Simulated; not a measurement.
# PtSe2 (model cell, started as rutile): a soft mode frozen in

Aim: this structure of PtSe2 (model cell, started as rutile) is to be tested for unstable modes, and one is followed downhill.

Method: DFT LDA, scalar-relativistic, plane waves, PAW.

The structure was built from a prototype and need not be the compound's stable phase.

**1. Starting point**

It takes space group P4_2/mnm (No. 136, tetragonal). The conventional cell has a = 5.634 Å, b = 5.634 Å, c = 3.963 Å, α = 90.00°, β = 90.00°, γ = 90.00°. Nearest to Pt lie 6 Se at 2.47 to 2.49 Å. Nearest to Se lie 3 Pt at 2.47 to 2.49 Å. Farther neighbours and most contacts between anions are not listed.

**2. Phonons on a q mesh**

The cell comes from relaxations at this level that are not shown. Stability and thermal properties need the whole zone. Linear response on a 2×2×2 q mesh gives force constants as far as a supercell of that size would.

input.yaml reads:

```yaml
crystal:
  lattice:
    - [5.6340289577, 0.0, 0.0]
    - [0.0, 5.6340289577, 0.0]
    - [0.0, 0.0, 3.963005764]
  atoms:
    - { symbol: Pt, position: [0.0, 0.0, 0.0] }
    - { symbol: Pt, position: [0.5, 0.5, 0.5] }
    - { symbol: Se, position: [0.309871424, 0.309871424, 0.0] }
    - { symbol: Se, position: [0.690128576, 0.690128576, 0.0] }
    - { symbol: Se, position: [0.809871424, 0.190128576, 0.5] }
    - { symbol: Se, position: [0.190128576, 0.809871424, 0.5] }
kpoints:
  mp_grid: { grid: [6, 6, 12] }
hamiltonian:
  xc: lda
scf:
  occupations: { method: methfessel_paxton, width: 0.2 }
output:
  eigenvalues: true
phonons:
  method: dfpt
  qmesh: [2, 2, 2]
  temperatures: { t_max: 1000, t_step: 50 }
  qpath:
    path:
      - [[0.0, 0.0, 0.0], [0.0, 0.5, 0.0], [0.5, 0.5, 0.0], [0.0, 0.0, 0.0], [0.0, 0.0, 0.5], [0.0, 0.5, 0.5], [0.5, 0.5, 0.5], [0.0, 0.0, 0.5]]
      - [[0.0, 0.5, 0.0], [0.0, 0.5, 0.5]]
      - [[0.5, 0.5, 0.0], [0.5, 0.5, 0.5]]
    npoints: 10
```

Run with:

```bash
$ dft run input.yaml --threads 8 --pin off --max-ram 14336MiB --backend cpu --events-out ev --progress --plain --runs-dir out
```

Numbers of over 12 decimals in the logs are rounded to 6 here.

The log of the run:

```text
Warning: phonons: the dynamical matrix that this run interpolates holds no multipole term above the dipole-dipole one, and a site of this crystal is no centre of inversion, so its interpolated transverse optical and acoustic branches and sound speeds can stay off near Gamma, and the density of states and the thermodynamics with them. What a run solves at a wave vector of phonons.qpoints, Gamma apart, where the deck admits one, is free of this, and under fd what a larger phonons.supercell samples
Engine: dft, aarch64-unknown-linux-gnu
Pseudopotentials: kind: paw
Pseudopotential: Pt, paw, valence charge 18, recommended cutoff 420 eV (normal), Pt.paw
Pseudopotential: Se, paw, valence charge 16, recommended cutoff 420 eV (normal), Se.paw
Functional definition: SPW92
  exchange = slater_x
  correlation = pw_c
Crystal: 6 atoms, lattice volume = 125.795 Å³
Basis set: ecut = 420 eV, 2457 PW (Γ), exchange–correlation on 80×80×60 points (8 copies of the dense FFT grid, shifted against one another)
Bands: 60, of which v1, the nominal top of the filled ones, is band 50 counted from 1 (49 counted from 0)
Symmetry: 16 space group operations
k-points: 70 of 432
Non-local potential: Pt, projectors of the file, l = 0: 3, l = 1: 2, l = 2: 2, l = 3: 1
Non-local potential: Se, projectors of the file, l = 0: 2, l = 1: 2, l = 2: 3, l = 3: 1
PAW form: soft (Blöchl's): semilocal exchange-correlation on the pseudo side does not see the compensation charge
PAW frozen core: Pt, regenerated for the run's functional, and the local potential with it (the file was generated under x = pbe(κ = 0.804, μ = 0.219515), c = pbe(β = 0.066725))
PAW frozen core: Se, regenerated for the run's functional, and the local potential with it (the file was generated under x = pbe(κ = 0.804, μ = 0.219515), c = pbe(β = 0.066725))
PAW one-centre angular grid: Pt, 590 points (default); XC on 64 Gauss nodes
PAW one-centre angular grid: Se, 590 points (default); XC on 64 Gauss nodes
Initial density: superposition of atomic densities (neutral atoms: chi_scale 0, normalization atom), corrected by the library's trained network
Initial wavefunctions: pseudopotential atomic-orbital guess
Functional: x = slater, c = lda
SCF iter   1: F=—  HF=-46023.487678 eV  |F-HF|=—  |Δ(HF+E_count)|=         —  Δρ=7.64e-3  dr2=5.16e-2  ethr=1.77e-3  ⟨swp⟩=5.6  Hψ=14322  notcnv=0  defer=1
preconditioner: auto → LDOS  [metal: Δε(μ)=0.004 eV  Ē_g=10.043 eV  σ=0.200 eV  W_gap=0.02  n_scr=38 (ndim 8)  ℏωp=22.0 eV  f_vac=0.048  D(μ)=6.44/eV (n_scr^D=62)  β→1.0]
SCF iter   2: F=—  HF=-46023.479681 eV  |F-HF|=—  |Δ(HF+E_count)|=   8.00e-3  S|Δr|=    0.00e0  Δρ=3.20e-3  dr2=1.44e-2  ethr=5.16e-5  ⟨swp⟩=2.0  Hψ=7786  notcnv=0  defer=2
SCF iter   3: F=—  HF=-46023.476139 eV  |F-HF|=—  |Δ(HF+E_count)|=   3.54e-3  S|Δr|=    0.00e0  Δρ=1.39e-3  dr2=4.06e-3  ethr=1.44e-5  ⟨swp⟩=2.0  Hψ=6931  notcnv=0  defer=2
SCF iter   4: F=—  HF=-46023.475229 eV  |F-HF|=—  |Δ(HF+E_count)|=   9.11e-4  S|Δr|=    0.00e0  Δρ=6.18e-4  dr2=6.66e-4  ethr=4.06e-6  ⟨swp⟩=2.0  Hψ=5355  notcnv=0  defer=2
SCF iter   5: F=—  HF=-46023.475083 eV  |F-HF|=—  |Δ(HF+E_count)|=   1.45e-4  S|Δr|=    0.00e0  Δρ=1.67e-4  dr2=6.06e-5  ethr=6.66e-7  ⟨swp⟩=2.0  Hψ=5153  notcnv=0  defer=2
SCF iter   6: F=—  HF=-46023.475070 eV  |F-HF|=—  |Δ(HF+E_count)|=   1.37e-5  S|Δr|=    0.00e0  Δρ=2.17e-5  dr2=6.48e-7  ethr=6.06e-8  ⟨swp⟩=2.0  Hψ=4784  notcnv=0  defer=2
SCF iter   7: F=—  HF=-46023.475070 eV  |F-HF|=—  |Δ(HF+E_count)|=   4.97e-8  S|Δr|=    0.00e0  Δρ=7.99e-6  dr2=1.37e-7  ethr=6.48e-10  ⟨swp⟩=2.3  Hψ=7444  notcnv=0  defer=2
SCF iter   8: F=—  HF=-46023.475070 eV  |F-HF|=—  |Δ(HF+E_count)|=   1.85e-8  S|Δr|=    0.00e0  Δρ=1.66e-6  dr2=4.57e-9  ethr=1.37e-10  ⟨swp⟩=3.0  Hψ=7519  notcnv=0  defer=2
SCF iter   9: F=—  HF=-46023.475070 eV  |F-HF|=—  |Δ(HF+E_count)|=   1.20e-9  S|Δr|=    0.00e0  Δρ=4.97e-7  dr2=2.21e-10  ethr=4.57e-12  ⟨swp⟩=2.0  Hψ=6933  notcnv=0  defer=2
SCF iter  10: F=—  HF=-46023.475070 eV  |F-HF|=—  |Δ(HF+E_count)|=  7.28e-12  S|Δr|=    0.00e0  Δρ=1.26e-7  dr2=1.51e-11  ethr=1.00e-12  ⟨swp⟩=2.2  Hψ=6910  notcnv=0  defer=2
SCF iter  11: F=-46023.475070 eV  HF=-46023.475070 eV  |F-HF|=1.46e-11  |Δ(HF+E_count)|=    0.00e0  S|Δr|=    0.00e0  Δρ=2.23e-8  dr2=5.72e-13  ethr=1.00e-12  ⟨swp⟩=9.4  Hψ=19517  notcnv=0
SCF 1 converged in 11 iterations: F = -46023.475070 eV  dr2 = 5.72e-13
  greatest PAW one-centre occupation: 1.000 electrons in one spin orbital (limit 2), on the Se atom at site 5 (counted from 0), in its partial waves of l = 2
Initial density: read from a saved state, or passed on in memory by an earlier SCF of this step, an earlier step, the calling program or the single point that the run made first
iter 1 solved again at ethr=1.64e-7 eV; its pass at ethr=3.10e-3 eV (dr2=1.64e-4 eV) is discarded
SCF iter   1: F=—  HF=-46023.475070 eV  |F-HF|=—  |Δ(HF+E_count)|=         —  Δρ=6.64e-7  dr2=4.98e-10  ethr=1.64e-7  ⟨swp⟩=3.0  Hψ=23695  notcnv=0
eigensolver tolerance schedule: the retry pair's looser diagonalisation over-reported the residual by 329096.18 of it (diagonalisation noise at an unbounded share of the residual, at the tolerance the schedule requests for it); recorded, not acted on — ethr = c·dr2/N_el stays at c = 1.0e-1
preconditioner: auto → LDOS  [metal: Δε(μ)=0.022 eV  Ē_g=10.029 eV  σ=0.200 eV  W_gap=0.09  n_scr=38 (ndim 8)  ℏωp=22.0 eV  f_vac=0.032  D(μ)=6.34/eV (n_scr^D=62)  β→1.0]
SCF iter   2: F=—  HF=-46023.475070 eV  |F-HF|=—  |Δ(HF+E_count)|=   7.57e-7  S|Δr|=    0.00e0  Δρ=8.20e-7  dr2=6.68e-10  ethr=1.00e-12  ⟨swp⟩=4.0  Hψ=12065  notcnv=0
SCF iter   3: F=—  HF=-46023.475070 eV  |F-HF|=—  |Δ(HF+E_count)|=  1.96e-10  S|Δr|=    0.00e0  Δρ=3.50e-7  dr2=1.18e-10  ethr=1.00e-12  ⟨swp⟩=1.1  Hψ=4206  notcnv=0
SCF iter   4: F=—  HF=-46023.475070 eV  |F-HF|=—  |Δ(HF+E_count)|=  1.46e-11  S|Δr|=    0.00e0  Δρ=2.32e-7  dr2=6.10e-11  ethr=1.00e-12  ⟨swp⟩=1.0  Hψ=4200  notcnv=0
SCF iter   5: F=—  HF=-46023.475070 eV  |F-HF|=—  |Δ(HF+E_count)|=  7.28e-12  S|Δr|=    0.00e0  Δρ=1.74e-7  dr2=3.37e-11  ethr=1.00e-12  ⟨swp⟩=1.0  Hψ=4200  notcnv=0
SCF iter   6: F=—  HF=-46023.475070 eV  |F-HF|=—  |Δ(HF+E_count)|=    0.00e0  S|Δr|=    0.00e0  Δρ=1.35e-7  dr2=2.06e-11  ethr=1.00e-12  ⟨swp⟩=1.0  Hψ=4200  notcnv=0
SCF iter   7: F=—  HF=-46023.475070 eV  |F-HF|=—  |Δ(HF+E_count)|=  1.46e-11  S|Δr|=    0.00e0  Δρ=1.02e-7  dr2=1.19e-11  ethr=1.00e-12  ⟨swp⟩=1.0  Hψ=4200  notcnv=0
SCF iter   8: F=-46023.475070 eV  HF=-46023.475070 eV  |F-HF|=7.28e-12  |Δ(HF+E_count)|=    0.00e0  S|Δr|=    0.00e0  Δρ=6.97e-8  dr2=5.57e-12  ethr=1.00e-12  ⟨swp⟩=2.0  Hψ=7602  notcnv=0
SCF 2 converged in 8 iterations: F = -46023.475070 eV  dr2 = 5.57e-12
phonons: the bands overlap, so this run is a metal and interpolates without the dipole-dipole term. If the crystal is really an insulator or semiconductor, its LO-TO splitting is missing
NSCF: frozen V_eff on 70 k-points
NSCF: frozen V_eff on 140 k-points
DFPT response loops at q = (0, 0, 0) (fractional): preconditioner auto → Kerker (q_TF=auto, 2.626 Å⁻¹) (partly filled bands, converged f_vac=0.032); β = 1.00, the filter's whole step (`scf.mixing.beta` (0.50) is not read by the response loops under this deck's `scf.mixing.preconditioner`; to damp them name `kerker` or `kerker_dos`, under which they read `scf.mixing.beta`, and type it under 1.00, their step now; both keys bind the ground state too); Broyden in place of MSR1
NSCF: frozen V_eff on 280 k-points
DFPT response loops at q = (0, 0, -0.5) (fractional): mixed as the last ones told, above
NSCF: frozen V_eff on 280 k-points
DFPT response loops at q = (0, -0.5, 0) (fractional): mixed as the last ones told, above
NSCF: frozen V_eff on 280 k-points
DFPT response loops at q = (0, -0.5, -0.5) (fractional): mixed as the last ones told, above
NSCF: frozen V_eff on 280 k-points
DFPT response loops at q = (-0.5, -0.5, 0) (fractional): mixed as the last ones told, above
NSCF: frozen V_eff on 280 k-points
DFPT response loops at q = (-0.5, -0.5, -0.5) (fractional): mixed as the last ones told, above
SCF converged after 11 iterations
Stability not checked: this state was not tested for a lower state beside it, because cold or Methfessel-Paxton smearing, or corrected tetrahedra, fill the levels in a way that the test cannot read (fill_not_monotonic; see scf.lower_state_search)
Free energy (F): -46023.475070 eV
Harris-Foulkes:  -46023.475070 eV  (|F-HF|=1.46e-11)
Internal energy: -46023.476566 eV  (E = F + TS)
E sigma→0 (E₀):  -46023.475444 eV
Entropy (-TS):   0.001496 eV (0.249 meV/atom)
Fermi energy:    11.752784 eV
Step filling:    the computed levels leave a gap of 0.0000 eV = 0.0 smearing widths at the electron count; against every level under it full and every level over it empty, smearing changes F+E_penalty+E_count by +2.217 meV and its σ→0 estimate by +1.843 meV
--- Per-component energies (eV) ---
  E_band       = -2027.170897
  E_kinetic    = 1754.230025
  E_local      = -13814.136187  (includes V_loc(G=0)·N_el)
  E_nonlocal   = -1937.835366
  E_hartree    = 6356.815927
  E_xc         = -935.370669
  E_vxc        = -999.763858  (∫ρ·V_xc dr)
  E_paw        = -25667.123656  (= ΣΔE_a)
  E_vpaw       = 256.704777  (= ΣTr[D̂ρ^β])
  E_aug_tail   = -0.002130  (compensation charges beyond the density's cutoff)
  E_ewald      = -11789.851698
  E_core_change = 9.797188  (= ΣΔE_core)
  E_smearing   = 0.001496  (= −TS)
  E_closure    = -0.000000  (closes the sum)
  Σ components = -46023.475070   (vs F -46023.475070, Δ=0.00e0)
--- Band table (eV; the first three rows and the last of 70) ---
  k-point 0: bands = [... 46 lower, 10.7517, 11.0967, 11.9979, 11.9979, 12.2803, 14.1352, 14.3318, 14.3318, ... 6 higher]
  k-point 1: bands = [... 46 lower, 10.4009, 11.0800, 11.9572, 11.9572, 12.1533, 13.9843, 13.9843, 14.0539, ... 6 higher]
  k-point 2: bands = [... 46 lower, 10.9079, 11.0320, 11.8067, 11.8067, 11.8285, 13.4582, 13.4582, 13.6640, ... 6 higher]
  k-point 69: bands = [... 46 lower, 11.4841, 11.4841, 11.6065, 11.6065, 12.6780, 12.6780, 12.7798, 12.7798, ... 6 higher]
--- Phonons (Γ-DFPT): 4 representative perturbations + reference (Σ response iterations 14) ---
  ASR residual: 2.485e-5 → 0.000e0 eV/Å²; symmetrization residual: 2.150e-5 eV/Å²
  ASR residual per site (eV/Å²): 2.49e-5 2.49e-5 1.46e-5 1.46e-5 1.46e-5 1.46e-5
  Γ frequencies (cm⁻¹): -102.61 -102.61 -96.60 -89.36 0.00 0.00 0.00 71.54 111.89 111.89 170.43 170.43 216.08 227.35 228.64 228.64 240.24 253.66
--- Phonons (arbitrary-q DFPT): 6 irreducible q on the 2×2×2 mesh ---
  q = [0.0000, 0.0000, 0.0000] (star 1, of the zone-centre solve; hermiticity 2.83e-6, symmetrization 3.36e-12): -102.61 -102.61 -96.60 -89.36 -0.00 0.00 0.00 71.54 111.89 111.89 170.43 170.43 216.08 227.35 228.64 228.64 240.24 253.66
  q = [0.0000, 0.0000, -0.5000] (star 1, 4 solved perturbations in 462 linear systems a pass and spin channel, the states on 140 of 432 k-point pairs; hermiticity 1.48e-6, symmetrization 2.04e-12): -95.46 -95.46 -85.37 -85.37 62.47 62.47 71.78 71.78 126.76 126.76 191.71 191.71 202.33 202.33 203.12 203.12 247.76 247.76
  q = [0.0000, -0.5000, 0.0000] (star 2, 6 solved perturbations on 140 of 432 k-point pairs; hermiticity 2.55e-6, symmetrization 2.56e-13): -110.22 -110.22 -104.36 -104.36 42.55 42.55 73.32 73.32 81.64 81.64 175.13 175.13 217.65 217.65 229.65 229.65 243.67 243.67
  q = [0.0000, -0.5000, -0.5000] (star 2, 6 solved perturbations on 140 of 432 k-point pairs; hermiticity 2.39e-6, symmetrization 6.82e-13): -102.79 -102.79 -96.15 -96.15 55.74 55.74 74.91 74.91 142.61 142.61 176.83 176.83 208.93 208.93 219.31 219.31 246.11 246.11
  q = [-0.5000, -0.5000, 0.0000] (star 1, 4 solved perturbations in 462 linear systems a pass and spin channel, the states on 140 of 432 k-point pairs; hermiticity 1.47e-6, symmetrization 3.69e-12): -109.59 -109.59 -96.62 -96.62 -34.44 -34.44 43.43 43.43 107.28 107.28 171.50 171.50 226.00 226.00 236.21 236.21 237.53 237.53
  q = [-0.5000, -0.5000, -0.5000] (star 1, 4 solved perturbations in 462 linear systems a pass and spin channel, the states on 140 of 432 k-point pairs; hermiticity 1.47e-6, symmetrization 1.84e-12): -103.10 -103.10 -95.29 -95.29 68.39 68.39 75.37 75.37 128.57 128.57 190.88 190.88 203.52 203.52 205.99 205.99 252.53 252.53
  sum rule: each row above includes the acoustic sum rule's correction from the zone centre's row sums; it moved no ω² by more than (0.24 cm⁻¹)²
  mesh force constants: q→R imaginary residual 7.93e-18; ASR residual 2.485e-5 → 0.000e0 eV/Å²; symmetrization residual 9.770e-15 eV/Å²
  interpolated dispersion: 93 rows × 18 modes
  density of states and harmonic sums: on the 12×12×16 q-mesh, interpolated from the force constants of a 2×2×2 supercell (no non-analytic term)
  largest difference from the sums on the solved wave vectors: F 1.62e-1 eV, S 2.10e-4 and C_V 4.82e-5 eV/K
  zero-point energy: 0.134735 eV/cell   skipped modes (ω ≤ 0): 1037, of them read as no rigid motion or as one in doubt: 1034 (4.067e0 modes/cell left out, lowest -110.22 cm⁻¹)   left out of the sums: 2.26e-1 of the cell's modes: C_V's classical limit lies that fraction below 3 k_B per atom; for a crystal, a wire or a layer, F and S can be off by more, and a phonons.interpolated_qmesh denser along its periods is the remedy for the sampling
```

Run time: 14 min. Hardware: 8 threads of Arm Neoverse N1, shared host; peak memory 3 GiB.

This step gave:

```
volume per atom                                         : 20.97 Å³
gap on the k-mesh                                       : 0 eV
sum-rule residual before enforcement                    : 2.49e-5 eV/Å²
lowest frequency on the path                            : -110.2 cm⁻¹
point group                                             : 4/mmm
highest frequency on the path or at a solved wavevector : 253.7 cm⁻¹
highest optical mode at the zone centre (no LO-TO term) : 253.7 cm⁻¹
lowest optical zone-centre mode                         : -102.6 cm⁻¹
lowest mode on the q mesh (acoustic modes at Γ apart)   : -110.2 cm⁻¹
```

Frequencies (cm⁻¹) solved at each irreducible wavevector; negative means imaginary. Frequencies by wavevector, by row:

```tsv
q in reciprocal lattice units	star	mode 1	mode 2	mode 3	mode 4	mode 16	mode 17	mode 18
0 0 0	1	-102.6	-102.6	-96.6	-89.4	228.6	240.2	253.7
0 0 -0.5	1	-95.5	-95.5	-85.4	-85.4	203.1	247.8	247.8
0 -0.5 0	2	-110.2	-110.2	-104.4	-104.4	229.7	243.7	243.7
0 -0.5 -0.5	2	-102.8	-102.8	-96.2	-96.2	219.3	246.1	246.1
-0.5 -0.5 0	1	-109.6	-109.6	-96.6	-96.6	236.2	237.5	237.5
-0.5 -0.5 -0.5	1	-103.1	-103.1	-95.3	-95.3	206	252.5	252.5
```

Interpolated from a 2×2×2 q mesh, rough between the solved points. Phonon branches along the path, in cm⁻¹:

```tsv
point	branch 1	branch 2	branch 3	branch 4	branch 15	branch 16	branch 17	branch 18
Γ	-103	-103	-97	-89	229	229	240	254
halfway	-106	-106	-102	-96	227	235	236	251
X	-110	-110	-104	-104	230	230	244	244
halfway	-110	-110	-101	-101	234	234	241	241
M	-110	-110	-97	-97	236	236	238	238
halfway	-109	-108	-103	-97	229	234	237	248
Γ	-103	-103	-97	-89	229	229	240	254
halfway	-97	-95	-95	-92	218	226	242	251
Z	-96	-96	-85	-85	203	203	248	248
halfway	-99	-99	-91	-91	214	214	247	247
R	-103	-103	-96	-96	219	219	246	246
halfway	-103	-103	-96	-96	212	212	250	250
A	-103	-103	-95	-95	206	206	252	252
halfway	-102	-100	-94	-92	209	219	243	253
Z	-96	-96	-85	-85	203	203	248	248
jump to X	-110	-110	-104	-104	230	230	244	244
halfway	-105	-105	-102	-102	227	227	245	245
R	-103	-103	-96	-96	219	219	246	246
jump to M	-110	-110	-97	-97	236	236	238	238
halfway	-101	-101	-100	-100	217	217	250	250
A	-103	-103	-95	-95	206	206	252	252
```

Symmetry leaves 6 wavevectors to solve. The lowest mode among them, the acoustic zeros apart, lies at q = (0, -0.5, 0) and is imaginary, 110.2i cm⁻¹, so the energy falls along it.

**3. The mode frozen in, largest atomic shift 0 Å**

The mode followed lies at q = (0, -0.5, 0) with frequency 110.2i cm⁻¹ and is 2-fold degenerate, the softest among the wavevectors solved. At small amplitude the distorted cell has space group no. 31 by a symmetry search on the positions. The undistorted cell that holds it gives the zero of energy on the same k mesh.

System of this step: PtSe2 (model cell, started as rutile). It takes space group P4_2/mnm (No. 136, tetragonal). Conventional cell: a = 5.634 Å, b = 5.634 Å, c = 3.963 Å, α = 90.00°, β = 90.00°, γ = 90.00°. Nearest to Pt lie 6 Se at 2.47 to 2.49 Å. Nearest to Se lie 3 Pt at 2.47 to 2.49 Å. Farther neighbours and most contacts between anions are not listed.

input.yaml reads:

```yaml
crystal:
  lattice:
    - [0.0, 0.0, 3.963005764]
    - [5.6340289577, 0.0, 0.0]
    - [0.0, 11.2680579154, 0.0]
  atoms:
    - { symbol: Pt, position: [0.0, 0.0, 0.0] }
    - { symbol: Pt, position: [0.0, 0.0, 0.5] }
    - { symbol: Pt, position: [0.5, 0.5, 0.25] }
    - { symbol: Pt, position: [0.5, 0.5, 0.75] }
    - { symbol: Se, position: [0.0, 0.309871424, 0.154935712] }
    - { symbol: Se, position: [0.0, 0.309871424, 0.654935712] }
    - { symbol: Se, position: [0.0, 0.690128576, 0.345064288] }
    - { symbol: Se, position: [0.0, 0.690128576, 0.845064288] }
    - { symbol: Se, position: [0.5, 0.809871424, 0.095064288] }
    - { symbol: Se, position: [0.5, 0.809871424, 0.595064288] }
    - { symbol: Se, position: [0.5, 0.190128576, 0.404935712] }
    - { symbol: Se, position: [0.5, 0.190128576, 0.904935712] }
kpoints:
  mp_grid: { grid: [10, 6, 4] }
hamiltonian:
  xc: lda
scf:
  occupations: { method: methfessel_paxton, width: 0.2 }
output:
  forces: true
  stress: true
  eigenvalues: true
```

The log of the run:

```text
[...]
Crystal: 12 atoms, lattice volume = 251.590 Å³
Basis set: ecut = 420 eV, 4919 PW (Γ)
Bands: 120, of which v1, the nominal top of the filled ones, is band 100 counted from 1 (99 counted from 0)
Symmetry: 16 space group operations
[...]
k-points: 72 of 240
[...]
k-point 0: bands = [... 96 lower, 11.1608, 11.1608, 11.9973, 11.9978, 12.2817, 13.9203, 13.9203, 13.9666, ... 16 higher]
  k-point 1: bands = [... 96 lower, 11.0691, 11.4670, 11.6291, 12.1560, 12.2228, 13.3825, 13.8818, 14.0473, ... 16 higher]
  k-point 2: bands = [... 96 lower, 11.0185, 11.0185, 11.8396, 11.8396, 12.7550, 12.7550, 13.9932, 13.9932, ... 16 higher]
  k-point 71: bands = [... 96 lower, 11.1563, 11.1563, 11.1563, 11.1563, 11.7307, 11.7307, 11.7307, 11.7307, ... 16 higher]
[key lines of the parts left out:]
SCF converged after 8 iterations
Free energy (F): -92046.933761 eV
Fermi energy:    11.753425 eV
P = ⅓ Tr σ = -0.0132 GPa (-0.132 kbar)
```

Elapsed: 27 s, on 8 threads; peak memory 2.2 GiB; 3.5 min of CPU time.

This step gave:

```
pressure                         : -0.01317 GPa
energy from the undistorted cell : 0 meV/atom
```

The run ends at a pressure of -0.01 GPa, with forces up to 0.022 eV/Å.

(Continued in part 2 of 3.)

[Logs are printed without paths, hosts, clocks, repeated set-up lines and the standing remarks that a program may print on its own settings, such as how far it seeks lower states.]

[Hosts, paths, dates, database ids (printed as entryN), source tags and the programs' standing remarks are cut or masked in the printed files.]
